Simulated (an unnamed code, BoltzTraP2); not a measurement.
## Carriers in RbZnBr3 (invented, started as perovskite)

How do electrons and holes move in RbZnBr3 (invented, started as perovskite)? Find the band edges, their curvature and the transport coefficients against doping.

Main program and level: unnamed code; DFT PBEsol, scalar-relativistic, plane waves, PAW.

**1. The structure**

It takes space group Pm-3m (No. 221, cubic). The conventional cell has a = 5.400 Å, b = 5.400 Å, c = 5.400 Å, α = 90.00°, β = 90.00°, γ = 90.00°. Rb has 12 Br at 3.82 Å nearest. Nearest to Zn lie 6 Br at 2.70 Å. Nearest to Br lie 2 Zn at 2.70 Å and 4 Rb at 3.82 Å. Farther neighbours and most contacts between anions are not listed.

**2. A first look on a coarse mesh**

A coarse mesh with broad smearing shows cheaply whether there is a gap and how far the cell is from rest. The later settings follow from it.

input.yaml

```yaml
crystal:
  lattice:
    - [5.4, 0.0, 0.0]
    - [0.0, 5.4, 0.0]
    - [0.0, 0.0, 5.4]
  atoms:
    - { symbol: Rb, position: [0.0, 0.0, 0.0] }
    - { symbol: Zn, position: [0.5, 0.5, 0.5] }
    - { symbol: Br, position: [0.5, 0.5, 0.0] }
    - { symbol: Br, position: [0.5, 0.0, 0.5] }
    - { symbol: Br, position: [0.0, 0.5, 0.5] }
kpoints:
  mp_grid: { grid: [4, 4, 4] }
hamiltonian:
  xc: pbesol
scf:
  occupations: { method: gaussian, width: 0.1 }
output:
  forces: true
  stress: true
  eigenvalues: true
```

Launch:

```bash
> dft run input.yaml --threads 4 --pin off --max-ram 9216MiB --backend cpu --events-out ev --progress --plain --runs-dir out
```

Numbers of over 12 decimals in the logs are rounded to 6 here.

Output:

```text
Engine: dft, x86_64-unknown-linux-gnu
Pseudopotentials: kind: paw
Pseudopotential: Rb, paw, valence charge 9, recommended cutoff 420 eV (normal), Rb.paw
Pseudopotential: Zn, paw, valence charge 12, recommended cutoff 420 eV (normal), Zn.paw
Pseudopotential: Br, paw, valence charge 7, recommended cutoff 420 eV (normal), Br.paw
Functional definition: PBEsol
  exchange = pbesol_x
  correlation = pbesol_c
Crystal: 5 atoms, lattice volume = 157.464 Å³
Basis set: ecut = 420 eV, 3071 PW (Γ), exchange–correlation on 80×80×80 points (8 copies of the dense FFT grid, shifted against one another)
Bands: 26, of which v1, the nominal top of the filled ones, is band 21 counted from 1 (20 counted from 0)
Symmetry: 48 space group operations
Space group: Pm-3m (ITA 221), of the structure as read, at distance tolerance 5.4e-5 Å
k-points: 10 of 64
Non-local potential: Rb, projectors of the file, l = 0: 3, l = 1: 2, l = 2: 2
Non-local potential: Zn, projectors of the file, l = 0: 2, l = 1: 2, l = 2: 3, l = 3: 1
Non-local potential: Br, projectors of the file, l = 0: 2, l = 1: 2, l = 2: 2
PAW form: soft (Blöchl's): semilocal exchange-correlation on the pseudo side does not see the compensation charge
PAW frozen core: Rb, regenerated for the run's functional, and the local potential with it (the file was generated under x = pbe(κ = 0.804, μ = 0.219515), c = pbe(β = 0.066725))
PAW frozen core: Zn, regenerated for the run's functional, and the local potential with it (the file was generated under x = pbe(κ = 0.804, μ = 0.219515), c = pbe(β = 0.066725))
PAW frozen core: Br, regenerated for the run's functional, and the local potential with it (the file was generated under x = pbe(κ = 0.804, μ = 0.219515), c = pbe(β = 0.066725))
PAW one-centre angular grid: Rb, 110 points (default); XC on 64 Gauss nodes
PAW one-centre angular grid: Zn, 590 points (default); XC on 64 Gauss nodes
PAW one-centre angular grid: Br, 110 points (default); XC on 64 Gauss nodes
Initial density: superposition of atomic densities (neutral atoms: chi_scale 0, normalization atom), corrected by the library's trained network
Initial wavefunctions: pseudopotential atomic-orbital guess
Functional: x = pbesol(κ = 0.804, μ = 0.123457), c = pbesol(β = 0.046)
SCF iter   1: F=—  HF=-14712.915759 eV  |F-HF|=—  |Δ(HF+E_count)|=         —  Δρ=2.52e-3  dr2=1.47e-2  ethr=1.77e-3  ⟨swp⟩=9.7  Hψ=1420  notcnv=0
preconditioner: auto → Resta (q_TF=auto, 2.189 Å⁻¹)  ε∞=3.7  [insulator: Δε(μ)=1.382 eV  Ē_g=11.400 eV  σ=0.100 eV  W_gap=0.89  n_scr=26 (ndim 8)  ℏωp=18.7 eV  f_vac=0.030  D(μ)=0.81/eV (n_scr^D=0)  ε∞_Penn≈3.7]
SCF iter   2: F=—  HF=-14712.912636 eV  |F-HF|=—  |Δ(HF+E_count)|=   3.12e-3  Δρ=1.16e-3  dr2=3.47e-3  ethr=3.51e-5  ⟨swp⟩=2.0  Hψ=481  notcnv=0
SCF iter   3: F=—  HF=-14712.912493 eV  |F-HF|=—  |Δ(HF+E_count)|=   1.44e-4  Δρ=6.08e-4  dr2=3.75e-4  ethr=8.25e-6  ⟨swp⟩=2.2  Hψ=404  notcnv=0
SCF iter   4: F=—  HF=-14712.912351 eV  |F-HF|=—  |Δ(HF+E_count)|=   1.42e-4  Δρ=2.00e-4  dr2=4.78e-5  ethr=8.92e-7  ⟨swp⟩=2.0  Hψ=351  notcnv=0
SCF iter   5: F=—  HF=-14712.912364 eV  |F-HF|=—  |Δ(HF+E_count)|=   1.36e-5  Δρ=5.11e-5  dr2=8.52e-6  ethr=1.14e-7  ⟨swp⟩=2.5  Hψ=481  notcnv=0
SCF iter   6: F=—  HF=-14712.912368 eV  |F-HF|=—  |Δ(HF+E_count)|=   3.50e-6  Δρ=1.52e-5  dr2=6.26e-7  ethr=2.03e-8  ⟨swp⟩=2.1  Hψ=352  notcnv=0
SCF iter   7: F=-14712.912368 eV  HF=-14712.912368 eV  |F-HF|=8.45e-9  |Δ(HF+E_count)|=   4.05e-7  Δρ=3.56e-6  dr2=2.89e-8  ethr=2.38e-10  ⟨swp⟩=10.3  Hψ=1395  notcnv=0
SCF 1 converged in 7 iterations: F = -14712.912368 eV  dr2 = 2.89e-8
  greatest PAW one-centre occupation: 0.987 electrons in one spin orbital (limit 2), on the Zn atom at site 1 (counted from 0), in its partial waves of l = 2
SCF converged after 7 iterations
Free energy (F): -14712.912368 eV
Harris-Foulkes:  -14712.912368 eV  (|F-HF|=8.45e-9)
Internal energy: -14712.908251 eV  (E = F + TS)
E sigma→0 (E₀):  -14712.910310 eV
Entropy (-TS):   -0.004118 eV (-0.824 meV/atom)
Fermi energy:    2.629454 eV
--- Per-component energies (eV) ---
  E_band       = -162.428472
  E_kinetic    = 720.346272
  E_local      = -3476.333216  (includes V_loc(G=0)·N_el)
  E_nonlocal   = 1005.468088
  E_hartree    = 1281.037582
  E_xc         = -1046.594632
  E_vxc        = -496.573335  (∫ρ·V_xc dr)
  E_paw        = -10973.421691  (= ΣΔE_a)
  E_vpaw       = -477.413521  (= ΣTr[D̂ρ^β])
  E_aug_tail   = -0.000350  (compensation charges beyond the density's cutoff)
  E_ewald      = -2224.608140
  E_core_change = 1.197837  (= ΣΔE_core)
  E_smearing   = -0.004118  (= −TS)
  E_closure    = -0.000000  (closes the sum)
  Σ components = -14712.912368   (vs F -14712.912368, Δ=0.00e0)
--- Forces (eV/Å), atoms counted from 1 ---
  atom   1  Rb    -0.00000000     0.00000000     0.00000000
  atom   2  Zn     0.00000000     0.00000000     0.00000000
  atom   3  Br     0.00000000     0.00000000     0.00000000
  atom   4  Br     0.00000000     0.00000000    -0.00000000
  atom   5  Br    -0.00000000    -0.00000000    -0.00000000
  max |Σ_I F_I| component: 3.04e-29 eV/Å
--- Stress (GPa, compression-positive) ---
       -2.835132       0.000000      -0.000000
        0.000000      -2.835132       0.000000
        0.000000       0.000000      -2.835132
  P = ⅓ Tr σ = -2.8351 GPa (-28.351 kbar)
--- Band table (eV; the first three rows and the last of 10) ---
  k-point 0: bands = [... 17 lower, 1.8048, 2.1020, 2.1020, 2.1020, 2.5115, 6.9837, 8.5090, 8.5090, ... 1 higher]
  k-point 1: bands = [... 17 lower, 1.6925, 1.6925, 2.0008, 2.0008, 3.9858, 7.7256, 8.9078, 9.1538, ... 1 higher]
  k-point 2: bands = [... 17 lower, 1.5452, 1.5741, 1.9286, 1.9286, 5.4909, 8.8023, 9.1477, 9.4015, ... 1 higher]
  k-point 9: bands = [... 17 lower, 2.2020, 2.5395, 2.5395, 2.5395, 7.4958, 7.4958, 7.4958, 8.2274, ... 1 higher]
```

Wall time 0.73 s (4 threads of Intel Xeon Platinum 8488C (Sapphire Rapids), shared host); peak memory 0.5 GiB.

Numbers from this step:

```
free energy                  : -14712.9124 eV
energy at zero smearing      : -14712.9103 eV
smearing term TS             : 0.004118 eV
pressure                     : -2.835 GPa
energy per atom              : -2942.5821 eV
volume per atom              : 31.49 Å³
gap on the ground-state mesh : 0 eV
```

The cell starts stretched (-2.8 GPa), and the mesh shows no gap.

**3. Relaxing the structure, smearing width 0.1 eV**

Gaps and masses hang on the geometry, which is therefore relaxed at this level first.

Edit input.yaml of step 2 so:

```diff
@@ -12,3 +12,3 @@
 kpoints:
-  mp_grid: { grid: [4, 4, 4] }
+  mp_grid: { grid: [8, 8, 8] }
 hamiltonian:
@@ -21 +21,10 @@
   eigenvalues: true
+  write_density: true
+  write_potential: true
+  elf: true
+  volumetric_format: npy
+relax:
+  adjacent_minimum: "off"
+  f_tol: 0.005
+  max_steps: 80
+  cell: { stress_tol: 0.05 }
```

Output:

```text
[...]
Crystal: 5 atoms, lattice volume = 157.464 Å³
Basis set: ecut = 420 eV, 3071 PW (Γ), exchange–correlation on 80×80×80 points (8 copies of the dense FFT grid, shifted against one another)
Bands: 26, of which v1, the nominal top of the filled ones, is band 21 counted from 1 (20 counted from 0)
Symmetry: 48 space group operations
[...]
k-points: 35 of 512
[...]
SCF iter   1: F=—  HF=-14712.914318 eV  |F-HF|=—  |Δ(HF+E_count)|=         —  Δρ=2.28e-3  dr2=1.09e-2  ethr=1.77e-3  ⟨swp⟩=9.7  Hψ=5069  notcnv=0
[...]
SCF iter   7: F=-14712.912456 eV  HF=-14712.912456 eV  |F-HF|=1.98e-9  |Δ(HF+E_count)|=   2.48e-7  Δρ=3.40e-6  dr2=1.89e-8  ethr=2.38e-10  ⟨swp⟩=14.8  Hψ=7961  notcnv=0
SCF 1 converged in 7 iterations: F = -14712.912456 eV  dr2 = 1.89e-8
[...]
relax step   1: F+E_penalty+E_count = -14712.91245634 eV  Δ(F+E_penalty+E_count) = +0.000e0 eV  max|allowed force component| = 4.727e-29 eV/Å  Δτ_max = 0.0000 Å  P = -2.878 GPa  Ω = 157.464 Å³  (7 SCF iters, dr2 threshold 1.00e-7 eV, accepted)
Crystal: 5 atoms, lattice volume = 146.596 Å³
Basis set: ecut = 420 eV, 2897 PW (Γ), exchange–correlation on 80×80×80 points (8 copies of the dense FFT grid, shifted against one another)
[...]
iter 1 solved again at ethr=2.12e-5 eV; its pass at ethr=3.10e-3 eV (dr2=8.89e-3 eV) is discarded
[...]
SCF iter   6: F=-14713.058966 eV  HF=-14713.058966 eV  |F-HF|=8.59e-8  |Δ(HF+E_count)|=   1.73e-6  Δρ=8.09e-6  dr2=8.15e-8  ethr=1.19e-9  ⟨swp⟩=13.6  Hψ=9366  notcnv=0
SCF 2 converged in 6 iterations: F = -14713.058966 eV  dr2 = 8.15e-8
relax step   2: F+E_penalty+E_count = -14713.05896640 eV  Δ(F+E_penalty+E_count) = -1.465e-1 eV  max|allowed force component| = 3.387e-29 eV/Å  Δτ_max = 0.0000 Å  P = -1.275 GPa  Ω = 146.596 Å³  energy of the carried Pulay correction = +1.471e-3 eV  (6 SCF iters, dr2 threshold 5.00e-7 eV, accepted)
Crystal: 5 atoms, lattice volume = 138.977 Å³
Basis set: ecut = 420 eV, 2721 PW (Γ), exchange–correlation on 80×80×80 points (8 copies of the dense FFT grid, shifted against one another)
[...]
SCF iter   6: F=-14713.083392 eV  HF=-14713.083392 eV  |F-HF|=2.89e-8  |Δ(HF+E_count)|=   7.82e-7  Δρ=5.37e-6  dr2=3.18e-8  ethr=1.19e-9  ⟨swp⟩=12.8  Hψ=9146  notcnv=0
SCF 3 converged in 6 iterations: F = -14713.083392 eV  dr2 = 3.18e-8
relax step   3: F+E_penalty+E_count = -14713.08339230 eV  Δ(F+E_penalty+E_count) = -2.443e-2 eV  max|allowed force component| = 7.720e-29 eV/Å  Δτ_max = 0.0000 Å  P = +0.382 GPa  Ω = 138.977 Å³  energy of the carried Pulay correction = +2.567e-3 eV  (6 SCF iters, dr2 threshold 5.00e-7 eV, accepted)
[...]
relax step   4: F+E_penalty+E_count = -14713.08496270 eV  Δ(F+E_penalty+E_count) = -1.570e-3 eV  max|allowed force component| = 3.618e-29 eV/Å  Δτ_max = 0.0000 Å  P = -0.032 GPa  Ω = 140.663 Å³  energy of the carried Pulay correction = +2.320e-3 eV  (5 SCF iters, dr2 threshold 3.65e-7 eV, accepted)
Basis set: ecut = 420 eV, 2777 PW (Γ), exchange–correlation on 72×72×72 points (8 copies of the dense FFT grid, shifted against one another)
[...]
SCF iter   6: F=-14713.082397 eV  HF=-14713.082397 eV  |F-HF|=1.09e-11  |Δ(HF+E_count)|=  4.53e-10  Δρ=1.09e-7  dr2=2.18e-11  ethr=1.00e-12  ⟨swp⟩=8.2  Hψ=5670  notcnv=0
SCF 5 converged in 6 iterations: F = -14713.082397 eV  dr2 = 2.18e-11
relax step   5: F+E_penalty+E_count = -14713.08239670 eV  Δ(F+E_penalty+E_count) = +2.566e-3 eV  max|allowed force component| = 3.750e-29 eV/Å  Δτ_max = 0.0000 Å  P = -0.028 GPa  Ω = 140.663 Å³  stress off target by 2.85e-2 GPa  SCF on the basis re-selected at this cell (its energy is not comparable with the rows above)  (6 SCF iters)
basis re-selected at this cell: Δ(F+E_penalty+E_count) = +2.566e-3 eV, ΔP = +0.003 GPa vs the last step (what re-selecting the basis moved, of the pressure what is left beyond the Pulay correction that the steps carried, after the strain that the cell walked since its last selection, with what the two solves' SCF thresholds leave and, on support functions, any second-order correction that the steps lacked; it is no measure of the basis error at this ecutwfc). The dense FFT grid was sized anew with the basis: this SCF ran on 36×36×36 points, the steps before it on 40×40×40, so part of this shift can come from that change (see relax.cell in the input reference). [rest of the remark cut]
SCF converged after 6 iterations
Free energy (F): -14713.082397 eV
[...]
Internal energy: -14713.082008 eV  (E = F + TS)
E sigma→0 (E₀):  -14713.082202 eV
Entropy (-TS):   -0.000389 eV (-0.078 meV/atom)
Fermi energy:    3.810709 eV
[...]
--- Stress (GPa, compression-positive) ---
       -0.028491       0.000000       0.000000
        0.000000      -0.028491      -0.000000
        0.000000      -0.000000      -0.028491
  P = ⅓ Tr σ = -0.0285 GPa (-0.285 kbar)
--- Band table (eV; the first three rows and the last of 35) ---
  k-point 0: bands = [... 17 lower, 2.7696, 3.1742, 3.1742, 3.1742, 3.8278, 8.2136, 9.4351, 9.4351, ... 1 higher]
  k-point 1: bands = [... 17 lower, 2.7340, 2.7795, 3.1315, 3.1315, 4.3838, 8.4515, 9.5666, 9.6418, ... 1 higher]
  k-point 2: bands = [... 17 lower, 2.6379, 2.6379, 3.0394, 3.0394, 5.3676, 9.0702, 9.9230, 10.1926, ... 1 higher]
  k-point 34: bands = [... 17 lower, 3.4178, 3.6721, 3.6721, 3.6721, 8.7030, 8.7030, 8.7030, 9.3363, ... 1 higher]
--- Relaxed structure (4 steps of the walk, 4 accepted, 1 SCFs on fresh bases) ---
  F+E_penalty+E_count = -14713.08239670 eV   max|allowed force component| = 3.750e-29 eV/Å   (the final SCF, on the basis selected at the relaxed cell)
  cell:  # Å, volume = 140.6632 Å³
    - [5.200681, 0, 0]
    - [0, 5.200681, 0]
    - [0, 0, 5.200681]
  atoms:
    - { symbol: Rb, position: [0, 0, 0] }
    - { symbol: Zn, position: [0.500000, 0.500000, 0.500000] }
    - { symbol: Br, position: [0.500000, 0.500000, 0] }
    - { symbol: Br, position: [0.500000, 0, 0.500000] }
    - { symbol: Br, position: [0, 0.500000, 0.500000] }
```

Run time: 9.1 s. Hardware: 4 threads; peak memory 0.59 GiB.

Step by step:

| step | energy less that of the first step (eV) | largest force component (eV/Å) | pressure (GPa) | volume (Å³) |
| --- | --- | --- | --- | --- |
| 1 | 0.0000 | 0.0000 | -2.88 | 157.46 |
| 2 | -0.1465 | 0.0000 | -1.27 | 146.60 |
| 3 | -0.1709 | 0.0000 | 0.38 | 138.98 |
| 4 | -0.1725 | 0.0000 | -0.03 | 140.66 |
| 5* | -0.1699 | 0.0000 | -0.03 | 140.66 |

Relaxation steps marked * repeat the geometry before them on a plane-wave basis chosen anew for their cell, so energy and pressure can jump there.

Forces are held to the 48 operations that the run works with; a distortion that breaks them can't arise in this run.

| conventional cell, symmetrised | before | after | change |
| --- | --- | --- | --- |
| a (Å) | 5.400 | 5.201 | -3.7 % |
| b (Å) | 5.400 | 5.201 | -3.7 % |
| c (Å) | 5.400 | 5.201 | -3.7 % |
| volume (Å³/atom) | 31.49 | 28.13 | -10.7 % |

This step gave:

```yaml
free_energy: -14713.0824 eV
energy_at_zero_smearing: -14713.0822 eV
pressure: -0.02849 GPa
energy_per_atom: -2942.6164 eV
volume_per_atom: 28.13 Å³
vbm_k: -0.5, -0.5, -0.5
cbm_k: 0, 0, 0
gap_on_the_ground_state_mesh: 0.1556 eV
direct_gap_on_the_ground_state_mesh: 0.6536 eV
```

ELF in the ac plane at fractional y = 0.500, with atoms of Zn and Br within 0.2 Å of it. It is the smooth field of the valence electrons, not physical close to the nuclei.

Ten even steps from '_' (0.00) to '@' (0.87), each cell a mean:
```
____::##@@@@::__**@@%%==____
..____==%%@@%%##@@@@**..____
++--....==##%%%%##**::__..==
@@%%==....::------::..::**%%
@@@@%%--............::**@@@@
==##@@++....____....--##@@**
__--@@**::..______..--%%##__
..++@@**::..______..--%%%%::
%%@@%%==............::##@@@@
@@@@**::....::::......==%%@@
##++::__::==****++--....==##
::..__::**%%@@@@@@%%==..__::
____..++@@@@++--##@@%%--____
____::##@@%%..__==@@@@++..__
```
Columns run along a (5.2 Å), rows up along c (5.2 Å). Atoms in or near the plane, at fractional coordinates: Zn at (0.50, 0.50), Br at (0.50, 0.00), Br at (0.00, 0.50).

Valence density in the ac plane at fractional y = 0.500, with atoms of Zn and Br within 0.2 Å of it. It is the smooth field of the valence electrons, not physical close to the nuclei.

Ten steps, logarithmic in the rise over the least value, from '0' (0 e/Å³) to '9' (26 e/Å³), each cell a mean:
```
00002332331000
00001233321000
00000122210000
11000111100011
32110122110123
33211366411233
13311489621232
23211378621233
33211234311123
22100111100012
00000111110000
00001223210000
00002333321000
00002321331000
```
Columns run along a (5.2 Å), rows up along c (5.2 Å). Atoms in or near the plane, at fractional coordinates: Zn at (0.50, 0.50), Br at (0.50, 0.00), Br at (0.00, 0.50).

Electrostatic potential energy in the ac plane at fractional y = 0.500, with atoms of Zn and Br within 0.2 Å of it. With pseudopotentials it is smooth inside the atoms' cores, unlike the true potential.

Ten even steps from '0' (-71 eV) to '9' (10 eV), each cell a mean:
```
99998400279999
99999743689999
99999988999999
99999999999999
68999877899987
13899754589962
01698543479830
02798644579840
36899765789974
89999988999998
99999999999999
99999876899999
99999621389999
99998300169999
```
Columns run along a (5.2 Å; values clipped at the 3rd and 97th percentile), rows up along c (5.2 Å). Atoms in or near the plane, at fractional coordinates: Zn at (0.50, 0.50), Br at (0.50, 0.00), Br at (0.00, 0.50).

**4. Relaxation, smearing width 0.01 eV**

This relaxation starts from the cell in which the run before ended, with a plane-wave basis chosen for that cell.

input.yaml, the sections that differ from step 3:

```yaml
crystal:
  lattice:
    - [5.2006808633, 0.0, 0.0]
    - [0.0, 5.2006808633, 0.0]
    - [0.0, 0.0, 5.2006808633]
  atoms:
    - { symbol: Rb, position: [0.0, 0.0, 0.0] }
    - { symbol: Zn, position: [0.5, 0.5, 0.5] }
    - { symbol: Br, position: [0.5, 0.5, 0.0] }
    - { symbol: Br, position: [0.5, 0.0, 0.5] }
    - { symbol: Br, position: [0.0, 0.5, 0.5] }
scf:
  occupations: { method: gaussian, width: 0.01 }
output:
  forces: true
  stress: true
  eigenvalues: true
# kpoints, hamiltonian, relax: as in step 3
```

Output:

```text
[...]
Crystal: 5 atoms, lattice volume = 140.663 Å³
Basis set: ecut = 420 eV, 2777 PW (Γ), exchange–correlation on 72×72×72 points (8 copies of the dense FFT grid, shifted against one another)
Bands: 26, of which v1, the nominal top of the filled ones, is band 21 counted from 1 (20 counted from 0)
Symmetry: 48 space group operations
[...]
k-points: 35 of 512
[...]
--- Relaxed structure (1 steps of the walk, 1 accepted, 1 SCFs on fresh bases) ---
[...]
cell:  # Å, volume = 140.6632 Å³
    - [5.2006808633, 0.0, 0.0]
    - [0.0, 5.2006808633, 0.0]
    - [0.0, 0.0, 5.2006808633]
  atoms:
    - { symbol: Rb, position: [0.0, 0.0, 0.0] }
    - { symbol: Zn, position: [0.5, 0.5, 0.5] }
    - { symbol: Br, position: [0.5, 0.5, 0.0] }
    - { symbol: Br, position: [0.5, 0.0, 0.5] }
    - { symbol: Br, position: [0.0, 0.5, 0.5] }
[key lines of the parts left out:]
SCF converged after 5 iterations
Free energy (F): -14713.082275 eV
Fermi energy:    3.749592 eV
P = ⅓ Tr σ = -0.0322 GPa (-0.322 kbar)
```

Elapsed: 3 s, on 4 threads; peak memory 0.57 GiB; 11 s of CPU time.

Little changed from the start: no atom moved by 0.005 Å and no cell edge by 0.1 %.

Numbers from this step:

```
free energy                         : -14713.0823 eV
pressure                            : -0.03215 GPa
energy per atom                     : -2942.6165 eV
gap on the ground-state mesh        : 0.1531 eV
direct gap on the ground-state mesh : 0.6514 eV
```

For the gap on the ground-state mesh, step 3 gave 0.156 eV; this run, with smearing width 0.01 eV, gives 0.153 eV.

**5. Tight relaxation**

The runs that follow take small differences, which need a base closer to rest than an ordinary relaxation gives.

Edit input.yaml of step 4 so:

```diff
@@ -23,4 +23,4 @@
   adjacent_minimum: "off"
-  f_tol: 0.005
-  max_steps: 80
-  cell: { stress_tol: 0.05 }
+  f_tol: 0.001
+  max_steps: 60
+  cell: { stress_tol: 0.01 }
```

Output:

```text
[...]
Crystal: 5 atoms, lattice volume = 140.663 Å³
Basis set: ecut = 420 eV, 2777 PW (Γ), exchange–correlation on 72×72×72 points (8 copies of the dense FFT grid, shifted against one another)
Bands: 26, of which v1, the nominal top of the filled ones, is band 21 counted from 1 (20 counted from 0)
Symmetry: 48 space group operations
[...]
k-points: 35 of 512
[...]
--- Relaxed structure (2 steps of the walk, 2 accepted, 1 SCFs on fresh bases) ---
[...]
cell:  # Å, volume = 140.5574 Å³
    - [5.199376, 0.0, 0]
    - [0.0, 5.199376, 0]
    - [0, 0, 5.199376]
  atoms:
    - { symbol: Rb, position: [0, 0, 0] }
    - { symbol: Zn, position: [0.5, 0.5, 0.5] }
    - { symbol: Br, position: [0.5, 0.5, 0] }
    - { symbol: Br, position: [0.5, 0, 0.5] }
    - { symbol: Br, position: [0, 0.5, 0.5] }
[key lines of the parts left out:]
SCF converged after 5 iterations
Free energy (F): -14713.082292 eV
Fermi energy:    3.758351 eV
P = ⅓ Tr σ = -0.0070 GPa (-0.070 kbar)
```

Elapsed: 4.7 s, on 4 threads; peak memory 0.57 GiB.

Little changed from the start: no atom moved by 0.005 Å and no cell edge by 0.1 %.

Numbers from this step:

* pressure: -0.007037 GPa
* volume per atom: 28.11 Å³
* gap on the ground-state mesh: 0.1546 eV
* direct gap on the ground-state mesh: 0.6532 eV

(Continued in part 2 of 3.)

[Launcher and loader lines and one remark on files are left out of these logs.]

[Logs are printed without paths, hosts, clocks, repeated set-up lines and the standing remarks that a program may print on its own settings, such as how far it seeks lower states.]

[Hosts, paths, dates, database ids (printed as entryN), source tags and the programs' standing remarks are cut or masked in the printed files.]
